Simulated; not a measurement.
# Alpha-In2Te3 ferroelectric layer monolayer in a perpendicular field, part 2 of 2

What dipole does a perpendicular field induce in the alpha-In2Te3 ferroelectric layer monolayer, and does the gap follow? A positive field points along +c.

Plane-wave DFT, PBE-D3(BJ), built-in PAW.

So far. Step 2 (Relaxation): The lattice constant a goes from 4.400 to 4.329 Å.

**3. Atoms held, field 0**

A sawtooth potential applies the field, turning back in the middle of the vacuum. With the dipole correction the typed value is the field outside the slab. The induced dipole is small, so the SCF threshold is tight.

The cell differs from the one that the last finished run ended in (c 45.752 → 25.389 Å).

Input file input.yaml:

```yaml
crystal:
  lattice:
    - [4.3285985962, 0.0, 0.0]
    - [-2.1642992981, 3.7486763471, 0.0]
    - [0.0, 0.0, 25.3890616444]
  atoms:
    - { symbol: Te, position: [0.0, 0.0, 0.3544833648] }
    - { symbol: In, position: [0.3333333333, 0.6666666667, 0.4089581919] }
    - { symbol: Te, position: [0.3333333333, 0.6666666667, 0.5166488387] }
    - { symbol: In, position: [0.6666666667, 0.3333333333, 0.587037291] }
    - { symbol: Te, position: [0.0, 0.0, 0.6455166352] }
kpoints:
  mp_grid: { grid: [12, 12, 1] }
  band_path:
    path: [[0, 0, 0], [0.5, 0, 0], [0.33333333, 0.33333333, 0], [0, 0, 0]]
    npoints: 16
hamiltonian:
  xc: pbe
  dispersion: d3bj
scf:
  occupations: { method: fermi_dirac, width: 0.02585 }
  convergence: { dr2_threshold: 1.0e-10 }
efield:
  axis: 3
  dipole_correction: true
  ramp_position: 0.97
  ramp_width: 0.06
  amplitude: 0
output:
  dos: { projected: true, e_range: [-6, 5] }
  write_potential: true
  write_density: true
  volumetric_format: npy
  elf: true
```

On the command line:

```
$ dft run input.yaml --threads 4 --pin off --max-ram 6144MiB --backend cpu --events-out ev --progress --plain --runs-dir out
```

Numbers of over 12 decimals in the logs are rounded to 6 here.

Log:

```text
[...]
Crystal: 5 atoms, lattice volume = 411.976 Å³
Basis set: ecut = 420 eV, 8071 PW (Γ)
Bands: 45, of which v1, the nominal top of the filled ones, is band 37 counted from 1 (36 counted from 0)
Symmetry: 6 space group operations
[...]
k-points: 19 of 144 (time reversal used)
[...]
SCF iter   1: F=—  HF=-32138.310062 eV  |F-HF|=—  |Δ(HF+E_count)|=         —  Δρ=1.09e-3  dr2=7.96e-2  ethr=1.77e-3  p=-0.051 e·Å  D=-2.25e-2 V/Å  ΔV_dip=0.57 eV  dr2_dipole=3.41e-2  V_vac-E_F(+/−)=5.01/4.44 eV  ⟨swp⟩=8.7  Hψ=4039  notcnv=0  defer=4
efield: sawtooth ramp at fractional position 0.9700 (set: `efield.ramp_position`, or a place that a band, a saddle search or an elastic batch's reference lends), width 0.0600; the density the first Hamiltonian is built on has a dipole p = -0.051 e·Å; the dipole correction subtracts the counter field D = -2.25e-2 V/Å, which shifts the + side's vacuum level by +0.57 eV against the − side's; the planar-averaged density in the ramp window peaks in size at 5.0e-6 e/Å³
[...]
SCF iter   2: F=—  HF=-32138.360241 eV  |F-HF|=—  |Δ(HF+E_count)|=   5.02e-2  Δρ=2.55e-3  dr2=6.02e-1  ethr=1.08e-4  p=-0.160 e·Å  D=-7.01e-2 V/Å  ΔV_dip=1.78 eV  dr2_dipole=3.05e-1  V_vac-E_F(+/−)=5.51/3.73 eV  ⟨swp⟩=4.3  Hψ=1729  notcnv=0  defer=48
[...]
SCF iter  13: F=-32138.301364 eV  HF=-32138.301364 eV  |F-HF|=2.18e-11  |Δ(HF+E_count)|=  2.55e-11  Δρ=2.94e-8  dr2=1.97e-11  ethr=1.00e-12  p=-0.079 e·Å  D=-3.49e-2 V/Å  ΔV_dip=0.89 eV  dr2_dipole=7.92e-12  V_vac-E_F(+/−)=5.08/4.19 eV  ⟨swp⟩=10.7  Hψ=2585  notcnv=0
SCF 1 converged in 13 iterations: F = -32138.301364 eV  dr2 = 1.97e-11
[...]
NSCF: frozen V_eff on 49 k-points
efield: sawtooth ramp at fractional position 0.9700 (kept from the solve that this one continues, or follows in the run), width 0.0600; the density the first Hamiltonian is built on has a dipole p = -0.079 e·Å; the dipole correction subtracts the counter field D = -3.49e-2 V/Å, which shifts the + side's vacuum level by +0.89 eV against the − side's; the planar-averaged density in the ramp window peaks in size at 2.6e-6 e/Å³
WARN: The output density's exchange-correlation potential varies sharply where the density is thin. Do not read a vacuum level from v_tot or v_xc, or from such a field of the output density. On a cell that repeats whose density bears no net charge and no dipole along the vacuum's axis use v_es (v_loc + v_h of the components); under efield.dipole_correction with no amplitude use v_es + v_field, which holds any externa [...]
SCF converged after 13 iterations
Free energy (F): -32138.301364 eV
[...]
Internal energy: -32138.301364 eV  (E = F + TS)
E sigma→0 (E₀):  -32138.301364 eV
Entropy (-TS):   -0.000000 eV (-0.000 meV/atom)
Fermi energy:    0.526723 eV
Dipole field:    D = -0.034912 V/Å  (p = -0.079486 e·Å, saw-weighted, corrected)
Work function:   Φ+ = 5.0788 eV   Φ− = 4.1924 eV
Levels:          The Fermi level and band energies are counted from a zero that moves with the ramp; work functions are not
[...]
--- Band table (eV; the first three rows and the last of 19) ---
  k-point 0: bands = [... 33 lower, -0.2192, -0.2192, 0.0231, 0.0231, 0.8631, 1.6718, 3.1434, 3.7526, ... 4 higher]
  k-point 1: bands = [... 33 lower, -0.6813, -0.4318, -0.2105, 0.1133, 1.2053, 2.0025, 3.3897, 3.5324, ... 4 higher]
  k-point 2: bands = [... 33 lower, -1.0282, -0.7821, -0.6514, 0.1465, 1.5404, 2.2275, 3.1002, 3.8492, ... 4 higher]
  k-point 18: bands = [... 33 lower, -2.2514, -1.9432, -1.5451, -0.3576, 1.6203, 1.8005, 3.3204, 4.1383, ... 4 higher]
```

Wall time 14 s (4 threads of Intel Xeon Platinum 8488C (Sapphire Rapids), shared host); peak memory 1.2 GiB.

In the SCF lines HF is the Harris–Foulkes energy and dr2 the Hartree energy of the density residual, in eV; the loop may stop once dr2 is under the threshold and the program's other checks hold. Hψ counts applications of the Hamiltonian.

This step gave:

```
dipole along the normal            : -0.07949 e·Å
gap along the path                 : 0.7151 eV
smallest direct gap along the path : 0.8400 eV
step between the vacuum levels     : 0.8864 eV
ionisation energy, upper face      : 5.458 eV
electron affinity, upper face      : 4.742 eV
ionisation energy, lower face      : 4.571 eV
gap, the smaller of path and mesh  : 0.7151 eV
```

Running mean over a fixed 2.7 Å (it still follows the layers) of the planar mean; the ramp of the sawtooth is left out. The electron's electrostatic potential energy less the Fermi level by z:

z (Å), electron's electrostatic potential energy less the Fermi level (eV) and a bar from the least value:
```
      3.0       4.19 ###########################
      3.5       4.19 ###########################
      4.0       4.19 ###########################
      4.5       4.19 ###########################
      5.0       4.19 ###########################
      5.5       4.18 ###########################
      6.0       4.13 ###########################
      6.5       3.95 ##########################
      7.0       3.26 ########################
      7.5       2.31 #####################
      8.0       1.44 ##################
      8.5      -0.27 ############
      9.0      -2.22 #####
      9.5      -3.62 
     10.0      -3.72 
     10.5      -3.35 #
     11.0      -2.47 ####
     11.5      -1.27 ########
     12.0       0.19 #############
     12.5       0.62 ###############
     13.0      -0.08 ############
     13.5      -1.39 ########
     14.0      -2.43 ####
     14.5      -3.48 #
     15.0      -3.66 
     15.5      -3.09 ##
     16.0      -2.30 #####
     16.5      -0.61 ###########
     17.0       1.23 #################
     17.5       2.63 ######################
     18.0       3.39 ########################
     18.5       4.36 ############################
     19.0       4.90 #############################
     19.5       5.03 ##############################
     20.0       5.07 ##############################
     20.5       5.08 ##############################
     21.0       5.08 ##############################
     21.5       5.08 ##############################
     22.0       5.08 ##############################
```

The density of states has structure finer than the step of the table below, so its rows give means over 0.25 eV, whole bins alone (the curve runs from -6 to 2.33 eV). Peaks (eV: height): -5.810: 23.2, -3.790: 8.50, -2.470: 13.9, -1.370: 9.44, -0.980: 7.97, 1.090: 8.63, 1.280: 8.18.

Table of density of states by energy, zero at the Fermi level of the run, which the smearing sets inside the gap; means over each step:

| energy (eV) | density of states (states/eV a cell) |
| --- | --- |
| -5.75 | 5.46 |
| -5.50 | 1.37 |
| -5.25 | 0.909 |
| -5.00 | 0.735 |
| -4.75 | 0.620 |
| -4.50 | 0.590 |
| -4.25 | 0.613 |
| -4.00 | 1.18 |
| -3.75 | 5.36 |
| -3.50 | 3.63 |
| -3.25 | 3.46 |
| -3.00 | 2.48 |
| -2.75 | 4.19 |
| -2.50 | 6.17 |
| -2.25 | 5.25 |
| -2.00 | 3.90 |
| -1.75 | 3.63 |
| -1.50 | 3.82 |
| -1.25 | 3.69 |
| -1.00 | 3.80 |
| -0.75 | 3.69 |
| -0.50 | 2.49 |
| -0.25 | 0.00219 |
| 0.00 | 0 |
| 0.25 | 0.00475 |
| 0.50 | 1.14 |
| 0.75 | 2.41 |
| 1.00 | 5.46 |
| 1.25 | 3.30 |
| 1.50 | 2.09 |
| 1.75 | 1.59 |
| 2.00 | 0.690 |

Projected DOS per atom over height of the atomic layer and energy from the Fermi level. Layers: Te In Te In Te from below.

Ten even steps from '_' (0.00 states/eV) to '@' (2.36 states/eV), each cell a mean:
```
..--______
__..__..__
..::......
====------
..........
__________
__________
____==__==
____##__##
..__--..@@
--__--..++
++..==::==
@@::==::--
##::::..::
==..--..::
++----....
::::--::::
__________
__________
______..__
______::..
::----==::
```
Columns: height of the atomic layer (Å) from 9 to 16.4 (not evenly spaced); rows upwards: energy from the Fermi level (eV) from -5.96 to 2.32.

Electronic bands along the path, in eV, zero at the Fermi level of the run, which the smearing sets inside the gap:

| point | band 34 | band 35 | band 36 | band 37 | band 38 | band 39 | band 40 | band 41 |
| --- | --- | --- | --- | --- | --- | --- | --- | --- |
| Γ | -0.75 | -0.75 | -0.50 | -0.50 | 0.34 | 1.15 | 2.62 | 3.23 |
| halfway | -1.89 | -1.65 | -1.33 | -0.43 | 0.89 | 1.47 | 2.37 | 3.52 |
| M | -2.38 | -2.17 | -1.34 | -0.61 | 0.39 | 0.68 | 1.95 | 3.29 |
| halfway | -2.54 | -2.44 | -1.63 | -0.90 | 0.93 | 1.15 | 2.59 | 3.36 |
| K | -2.78 | -2.47 | -2.07 | -0.88 | 1.09 | 1.27 | 2.79 | 3.61 |
| halfway | -2.50 | -1.56 | -1.16 | -0.97 | 1.18 | 1.78 | 2.77 | 3.10 |
| Γ | -0.75 | -0.75 | -0.50 | -0.50 | 0.34 | 1.15 | 2.62 | 3.23 |

Valence density in the ca plane at fractional y = 0.667, with atoms of In and Te within 0.2 Å of it. It is the smooth field of the valence electrons, not physical close to the nuclei.

Values in units of 1e0 e/Å³, 6 rows by 16 columns, each cell a mean:
```
0.0 0.0 0.0 0.0 0.0 0.0 0.1 0.2 0.1 0.0 0.0 0.1 0.1 0.2 0.3 0.2
0.0 0.0 0.0 0.0 0.0 0.0 0.1 0.2 0.2 0.1 0.0 0.1 0.1 0.2 0.3 0.2
0.0 0.0 0.0 0.0 0.0 0.0 0.0 0.1 0.6 0.4 0.2 0.7 0.3 0.1 0.1 0.1
0.0 0.0 0.0 0.0 0.0 0.0 0.0 0.2 5.0 3.1 0.6 8.7 1.5 0.1 0.0 0.0
0.0 0.0 0.0 0.0 0.0 0.0 0.0 0.2 3.4 2.2 0.5 5.8 1.1 0.1 0.0 0.0
0.0 0.0 0.0 0.0 0.0 0.0 0.0 0.2 0.3 0.2 0.1 0.4 0.2 0.1 0.1 0.1
```
Columns run along c (16.0 Å, from fractional 0.07 to 0.70 of the cell), rows up along a (4.3 Å). Atoms in or near the plane, at fractional coordinates: In at (0.41, 0.33), Te at (0.52, 0.33).

Electrostatic potential energy in the ca plane at fractional y = 0.667, with atoms of In and Te within 0.2 Å of it. With pseudopotentials it is smooth inside the atoms' cores, unlike the true potential.

Ten even steps from '0' (-27 eV) to '9' (5 eV), each cell a mean:
```
99999999999999999988778899999999998888888889
99999999999999999987778899999999998877777789
99999999999999999988778899999999998877887889
99999999999999999998888888899988888888888899
99999999999999999999887545788864468899999999
99999999999999999999873000377436635899999999
99999999999999999999850000066379973799999999
99999999999999999999850000066389973799999999
99999999999999999999872000377437734899999999
99999999999999999999886434788753357899999999
99999999999999999998888878899988888888888899
```
Columns run along c (16.0 Å, from fractional 0.07 to 0.70 of the cell; values clipped at the 3rd and 97th percentile), rows up along a (4.3 Å). Atoms in or near the plane, at fractional coordinates: In at (0.41, 0.33), Te at (0.52, 0.33).

ELF in the ca plane at fractional y = 0.667, with atoms of In and Te within 0.2 Å of it. It is the smooth field of the valence electrons, not physical close to the nuclei.

Values, 6 rows by 16 columns, each cell a mean:
```
0.00 0.00 0.00 0.00 0.02 0.27 0.63 0.61 0.48 0.11 0.09 0.22 0.19 0.29 0.64 0.66
0.00 0.00 0.00 0.00 0.02 0.22 0.58 0.61 0.46 0.14 0.18 0.38 0.26 0.28 0.61 0.64
0.00 0.00 0.00 0.00 0.00 0.05 0.22 0.36 0.26 0.25 0.51 0.57 0.53 0.17 0.29 0.28
0.00 0.00 0.00 0.00 0.00 0.00 0.03 0.18 0.12 0.16 0.49 0.12 0.43 0.12 0.03 0.02
0.00 0.00 0.00 0.00 0.00 0.01 0.05 0.20 0.16 0.20 0.51 0.22 0.47 0.13 0.07 0.06
0.00 0.00 0.00 0.00 0.01 0.09 0.33 0.46 0.31 0.23 0.46 0.63 0.50 0.21 0.41 0.41
```
Columns run along c (16.0 Å, from fractional 0.07 to 0.70 of the cell), rows up along a (4.3 Å). Atoms in or near the plane, at fractional coordinates: In at (0.41, 0.33), Te at (0.52, 0.33).

The gap is 0.72 eV, with the valence edge 5.46 eV and the conduction edge 4.74 eV under the upper vacuum level. Spin-orbit coupling, left out in this run, matters for the bands of elements this heavy.

**4. Single point, field 0.1 V/Å**

input.yaml: that of step 3 with these lines changed.

```diff
@@ -27,5 +27,4 @@
   ramp_width: 0.06
-  amplitude: 0
+  amplitude: 0.1
 output:
-  dos: { projected: true, e_range: [-6, 5] }
   write_potential: true
@@ -33,2 +32 @@
   volumetric_format: npy
-  elf: true
```

Log:

```text
[...]
Crystal: 5 atoms, lattice volume = 411.976 Å³
Basis set: ecut = 420 eV, 8071 PW (Γ)
Bands: 45, of which v1, the nominal top of the filled ones, is band 37 counted from 1 (36 counted from 0)
Symmetry: 6 space group operations
[...]
k-points: 19 of 144 (time reversal used)
[...]
k-point 0: bands = [... 33 lower, -0.2105, -0.2105, 0.0357, 0.0357, 0.8495, 1.6836, 3.1529, 3.7424, ... 4 higher]
  k-point 1: bands = [... 33 lower, -0.6663, -0.4221, -0.1992, 0.1247, 1.1923, 2.0116, 3.3777, 3.5304, ... 4 higher]
  k-point 2: bands = [... 33 lower, -1.0245, -0.7724, -0.6354, 0.1573, 1.5318, 2.2305, 3.0842, 3.8516, ... 4 higher]
  k-point 18: bands = [... 33 lower, -2.2416, -1.9613, -1.5365, -0.3411, 1.6250, 1.7899, 3.3097, 4.1290, ... 4 higher]
[key lines of the parts left out:]
SCF converged after 14 iterations
Free energy (F): -32138.297729 eV
Fermi energy:    0.527925 eV
Dipole field:    D = 0.002981 V/Å  (p = 0.006786 e·Å, saw-weighted, corrected)
```

Wall time 16 s (4 threads); peak memory 1 GiB.

The dipole is 0.00679 e·Å, 0.0863 e·Å from its value without field, and the gap 0.691 eV.

**5. Atoms held, field -0.1 V/Å**

input.yaml: that of step 4 with these lines changed.

```diff
@@ -27,3 +27,3 @@
   ramp_width: 0.06
-  amplitude: 0.1
+  amplitude: -0.1
 output:
```

Log:

```text
[...]
Crystal: 5 atoms, lattice volume = 411.976 Å³
Basis set: ecut = 420 eV, 8071 PW (Γ)
Bands: 45, of which v1, the nominal top of the filled ones, is band 37 counted from 1 (36 counted from 0)
Symmetry: 6 space group operations
[...]
k-points: 19 of 144 (time reversal used)
[...]
k-point 0: bands = [... 33 lower, -0.2295, -0.2295, 0.0097, 0.0097, 0.8748, 1.6595, 3.1320, 3.7617, ... 4 higher]
  k-point 1: bands = [... 33 lower, -0.6977, -0.4429, -0.2227, 0.1010, 1.2164, 1.9927, 3.3937, 3.5343, ... 4 higher]
  k-point 2: bands = [... 33 lower, -1.0326, -0.7930, -0.6685, 0.1346, 1.5473, 2.2238, 3.1132, 3.8426, ... 4 higher]
  k-point 18: bands = [... 33 lower, -2.2623, -1.9257, -1.5547, -0.3750, 1.6142, 1.8101, 3.3301, 4.1458, ... 4 higher]
[key lines of the parts left out:]
SCF converged after 14 iterations
Free energy (F): -32138.313623 eV
Fermi energy:    0.522546 eV
Dipole field:    D = -0.072781 V/Å  (p = -0.165703 e·Å, saw-weighted, corrected)
```

Run time: 15 s. Hardware: 4 threads; peak memory 1 GiB.

The dipole is -0.166 e·Å, -0.0862 e·Å from its value without field, and the gap 0.739 eV.

**6. Response, atoms held**

This step: plane-wave DFT, PBE-D3(BJ), built-in PAW; response to a field along the normal, atoms held.

The dipoles give the slope, and the difference of two potentials shows where the field is screened.

Numbers from this step:

| Property | Result |
| --- | --- |
| equivalent conductor thickness p/(ε₀AE) | 9.618 Å |
| distance between the outer atoms | 7.389 Å |

Table of dipole of the cell by applied field:

| applied field (V/Å) | dipole of the cell (e·Å) |
| --- | --- |
| -0.1000 | -0.166 |
| 0.0000 | -0.0795 |
| 0.1000 | 0.00679 |

Local field over the applied field, running mean. From the potentials at -0.1 and 0.1 V/Å; running mean over 2.5 Å. The local field over applied field by z:

| z (Å) | local field over applied field |
| --- | --- |
| 5 | 0.992 |
| 6 | 0.946 |
| 7 | 0.749 |
| 8 | 0.408 |
| 9 | 0.117 |
| 10 | 0.0609 |
| 11 | 0.0845 |
| 12 | 0.0742 |
| 13 | 0.0265 |
| 14 | 0.0373 |
| 15 | 0.0472 |
| 16 | 0.0678 |
| 17 | 0.276 |
| 18 | 0.620 |
| 19 | 0.895 |
| 20 | 0.983 |
| 21 | 0.998 |

Electrons, planar mean, per unit field. Induced electron density against z:

| z (Å) | induced electron density (e/Å³ per V/Å) |
| --- | --- |
| 4.5 | 1.1e-5 |
| 5.0 | 3.4e-5 |
| 5.5 | 9.7e-5 |
| 6.0 | 2.7e-4 |
| 6.5 | 6.7e-4 |
| 7.0 | 0.00154 |
| 7.5 | 0.00284 |
| 8.0 | 0.00309 |
| 8.5 | 0.00148 |
| 9.0 | 8.5e-4 |
| 9.5 | 2.0e-4 |
| 10.0 | -4.3e-4 |
| 10.5 | -0.00118 |
| 11.0 | -4.8e-5 |
| 11.5 | 7.9e-4 |
| 12.0 | 2.1e-4 |
| 12.5 | 2.2e-4 |
| 13.0 | 7.3e-4 |
| 13.5 | -2.2e-4 |
| 14.0 | -0.00125 |
| 14.5 | 2.9e-5 |
| 15.0 | 8.7e-4 |
| 15.5 | 2.2e-4 |
| 16.0 | -3.6e-4 |
| 16.5 | -8.4e-4 |
| 17.0 | -0.00174 |
| 17.5 | -0.00334 |
| 18.0 | -0.00258 |
| 18.5 | -0.00131 |
| 19.0 | -5.5e-4 |
| 19.5 | -2.1e-4 |
| 20.0 | -7.7e-5 |
| 20.5 | -2.6e-5 |
| 21.0 | -8.4e-6 |

The smaller of the gaps on the path and on the k-mesh, counted as 0 under 0.03 eV. Table of gap by applied field:

| applied field (V/Å) | gap (eV) |
| --- | --- |
| -0.1000 | 0.739 |
| 0.0000 | 0.715 |
| 0.1000 | 0.691 |

By hand: between -0.1 and 0.1 V/Å the dipole changes by 0.1725 e·Å, a slope of 0.8624 e·Å²/V. A perfect conductor of thickness t has p = ε₀AEt, so t = 180.95 × 0.8624 / 16.227 = 9.62 Å (e/ε₀ = 180.95 V·Å, A in Å²).

The induced dipole is that of a conductor 9.62 Å thick.

**7. What came out**

```yaml
gap_without_field: 0.715 eV
ionisation_energy_upper_face: 5.46 eV
electron_affinity_upper_face: 4.74 eV
step_between_the_vacuum_levels: 0.886 eV
equivalent_conductor_thickness_atoms_held: 9.62 Å
```

**Reading.** The induced dipole equals that of a perfect conductor 9.62 Å thick, while the outer atoms lie 7.39 Å apart; an out-of-plane ε follows only once a thickness t is chosen, by 1 − 1/ε = 9.62 Å / t. The two faces differ: the vacuum level above lies 0.89 eV higher than the one below. The gap goes from 0.72 eV to 0.74 eV at -0.1 V/Å. Semilocal functionals give gaps that are too small, and excitons are not included. Spin-orbit coupling is left out, which matters for the bands of elements this heavy.

[Logs are printed without paths, hosts, clocks, repeated set-up lines and the standing remarks that a program may print on its own settings, such as how far it seeks lower states.]

[Hosts, paths, dates, database ids (printed as entryN), source tags and the programs' standing remarks are cut or masked in the printed files.]

[Maps of the electrostatic potential energy from the program leave out the sawtooth potential of an applied field or a dipole correction, so their vacuum need not be flat; planar profiles and work functions include it.]

[The density of states shown here was stored with 400 of the rows of the run's finer table, so its peaks can read low, often by over a quarter, or be missed, and its means over a window can be off by a tenth or more.]
